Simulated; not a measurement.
# Simulated STM of Au(110)-(2x1)-Li, hollow site, part 2 of 2

What would an STM show on Au(110)-(2x1)-Li, hollow site at several biases?

Plane-wave DFT, PBE, built-in PAW (the session's first sound run).

So far, work function, upper face (eV): step 2 (relaxing the slab) 3.28.

## 3. Band densities for the images (continued)

Band density in the cb plane at fractional x = 0.500, with atoms of Au and Li within 0.2 Å of it.

Ten steps, logarithmic in the rise over the least value, from '0' (0.00 Å⁻³) to '9' (0.57 Å⁻³), each cell a mean:
```
11222234432212233432222221100000000000000000
01122357764222356753222111000000000000000000
01122368985322468864221111000000000000000000
01112369986322468874321110000000000000000000
01122368985322468864221111000000000000000000
01122357764222356753222111000000000000000000
11222234442212234432222221100000000000000000
11222223332212223322222221100000000000000000
11122245653222345532222221100000000000000000
01122368875223468753222211100000000000000000
01122468986323579864221221000000000000000000
01122468986323579864221221000000000000000000
01122368875223468753222111100000000000000000
11122245653222345532222221100000000000000000
11222223322112223322222221100000000000000000
```
Columns run along c (16.0 Å, from fractional 0.30 to 0.97 of the cell), rows up along b (5.8 Å). Atoms in or near the plane, at fractional coordinates: Au at (0.42, 0.25), Au at (0.42, 0.75), Au at (0.55, 0.25), Au at (0.55, 0.75), Li at (0.66, 0.25).

By hand: a state at energy E under a flat barrier decays with κ = 0.512 √(barrier in eV) Å⁻¹. For the window at +0.3 V the mean barrier is 3.27 − (+0.15) = 3.12 eV, so κ = 0.91 Å⁻¹ for states at the zone centre; the fit gives 0.91 Å⁻¹. The two agree.

Over the biases and setpoints the corrugation runs from 0.38 to 0.54 Å.

## 4. Varying the input

A run with a changed input: it repeats the earlier run that gave the images with kpoints.mp_grid.grid from [14, 10, 1] to [4, 3, 1]; its output block differs too.

Input file input.yaml:

```yaml
crystal:
  lattice:
    - [4.08, 0.0, 0.0]
    - [0.0, 5.7699913345, 0.0]
    - [0.0, 0.0, 23.7729788718]
  atoms:
    - { symbol: Au, position: [0.0, 0.0, 0.3575487971] }
    - { symbol: Au, position: [0.0, 0.5, 0.3575487971] }
    - { symbol: Au, position: [0.5, 0.25, 0.4182268401] }
    - { symbol: Au, position: [0.5, 0.75, 0.4182268401] }
    - { symbol: Au, position: [0.0, -0.0024553763, 0.4833968459] }
    - { symbol: Au, position: [0.0, 0.5024553763, 0.4833968459] }
    - { symbol: Au, position: [0.5, 0.25, 0.5463138849] }
    - { symbol: Au, position: [0.5, 0.75, 0.5516290552] }
    - { symbol: Au, position: [0.0, 0.0019584225, 0.6116819044] }
    - { symbol: Au, position: [0.0, 0.4980415775, 0.6116819044] }
    - { symbol: Li, position: [0.5, 0.25, 0.6593157013] }
kpoints:
  mp_grid: { grid: [4, 3, 1] }
hamiltonian:
  xc: pbe
scf:
  occupations: { method: fermi_dirac, width: 0.05 }
  convergence: { dr2_threshold: 1.0e-09 }
  n_extra_bands: 23
efield:
  axis: 3
  dipole_correction: true
  ramp_position: 0.97
  ramp_width: 0.06
output:
  band_densities: [{ e_range: [-1.0, 0] }, { e_range: [0, 1.0] }]
  write_potential: true
  write_density: true
  volumetric_format: npy
```

Run with:

```
$ dft run input.yaml --threads 4 --pin off --max-ram 6144MiB --backend cpu --events-out ev --progress --plain --runs-dir out
```

It took 17 s on 4 threads of Arm Neoverse V1, shared host; peak memory 1.6 GiB.

```csv
quantity,this run,earlier run,difference
"work function, upper face (eV)",3.202,3.271,-0.069
"work function, lower face (eV)",4.828,4.919,-0.091
dipole along the normal (e·Å),0.2115,0.2143,-0.0028
decay constant at -1 V (Å⁻¹),0.9669,0.9843,-0.017
"corrugation at -1 V, setpoint from 3.5 Å (Å)",0.4310,0.4192,0.012
decay constant at +1 V (Å⁻¹),0.9090,0.9052,0.0039
"corrugation at +1 V, setpoint from 3.5 Å (Å)",0.4807,0.5170,-0.036
```

What moves beyond 0.01 in its unit (for the dipole 0.5 % and 5e-5 e·Å, for corrugations under 0.1 Å a tenth of their size): work function, lower face (-0.0905 eV), work function, upper face (-0.0692 eV), corrugation at +1 V, setpoint from 3.5 Å (-0.0363 Å), dipole along the normal (-0.00278 e·Å) and decay constant at -1 V (-0.0174 Å⁻¹), among others.

The change shows in the results, which are not taken further.

## 5. The same run with other settings

Another changed input: it repeats the earlier run that gave the images with efield.dipole_correction from true to false and efield.amplitude to 0.1; its output block differs too.

input.yaml, as its differences from that of step 4:

```diff
@@ -18,3 +18,3 @@
 kpoints:
-  mp_grid: { grid: [4, 3, 1] }
+  mp_grid: { grid: [14, 10, 1] }
 hamiltonian:
@@ -27,5 +27,6 @@
   axis: 3
-  dipole_correction: true
+  dipole_correction: false
   ramp_position: 0.97
   ramp_width: 0.06
+  amplitude: 0.1
 output:
```

Wall time 2.6 min (4 threads); peak memory 3.7 GiB.

```csv
quantity,this run,earlier run,difference
dipole along the normal (e·Å),0.5507,0.2143,0.34
decay constant at -1 V (Å⁻¹),1.132,0.9843,0.15
"corrugation at -1 V, setpoint from 3.5 Å (Å)",0.3881,0.4192,-0.031
decay constant at +1 V (Å⁻¹),1.057,0.9052,0.15
"corrugation at +1 V, setpoint from 3.5 Å (Å)",0.4572,0.5170,-0.060
```

The applied field differs between the two, so the dipoles differ in any case.

With the dipole correction off, the periodic images add a field of their own to the typed one.

Besides the dipole, what moves beyond 0.01 in its unit (for the dipole 0.5 % and 5e-5 e·Å, for corrugations under 0.1 Å a tenth of their size): decay constant at +1 V (+0.151 Å⁻¹), decay constant at -1 V (+0.148 Å⁻¹), corrugation at +1 V, setpoint from 3.5 Å (-0.0598 Å) and corrugation at -1 V, setpoint from 3.5 Å (-0.0312 Å).

These numbers are not those of the isolated slab.

## 6. Outcome

| Property | Result |
| --- | --- |
| work function | 3.27 eV |
| filled states, sample bias -0.3 V, setpoint the mean density at 3.5 Å | corrugation 0.44 Å, highest 1.4 Å off the nearest upper atom (Au) |
| filled states, sample bias -1 V, setpoint the mean density at 3.5 Å | corrugation 0.42 Å, highest 1.4 Å off the nearest upper atom (Au) |
| filled states, sample bias -2 V, setpoint the mean density at 3.5 Å | corrugation 0.39 Å, highest 1.4 Å off the nearest upper atom (Au) |
| empty states, sample bias +0.3 V, setpoint the mean density at 3.5 Å | corrugation 0.38 Å, highest 1.4 Å off the nearest upper atom (Au) |
| empty states, sample bias +1 V, setpoint the mean density at 3.5 Å | corrugation 0.52 Å, highest 1.4 Å off the nearest upper atom (Au) |
| empty states, sample bias +2 V, setpoint the mean density at 3.5 Å | corrugation 0.54 Å, highest 1.4 Å off the nearest upper atom (Au) |

What this shows: The bright spots lie over a site between the upper atoms in the filled states and over a site between the upper atoms in the empty states, with corrugations from 0.38 to 0.54 Å. Between 3 and 5 Å the density falls as exp(−2κz) with κ from 0.74 to 1.03 Å⁻¹, so the current drops by a factor of 4.4 to 7.9 per ångström. The Tersoff-Hamann model takes an s-wave tip and leaves out forces between tip and sample. The in-plane cell was held at the value typed in, not relaxed. Spin-orbit coupling is left out, which matters for the bands of elements this heavy.

[Logs are printed without paths, hosts, clocks, repeated set-up lines and the standing remarks that a program may print on its own settings, such as how far it seeks lower states.]

[Hosts, paths, dates, database ids (printed as entryN), source tags and the programs' standing remarks are cut or masked in the printed files.]
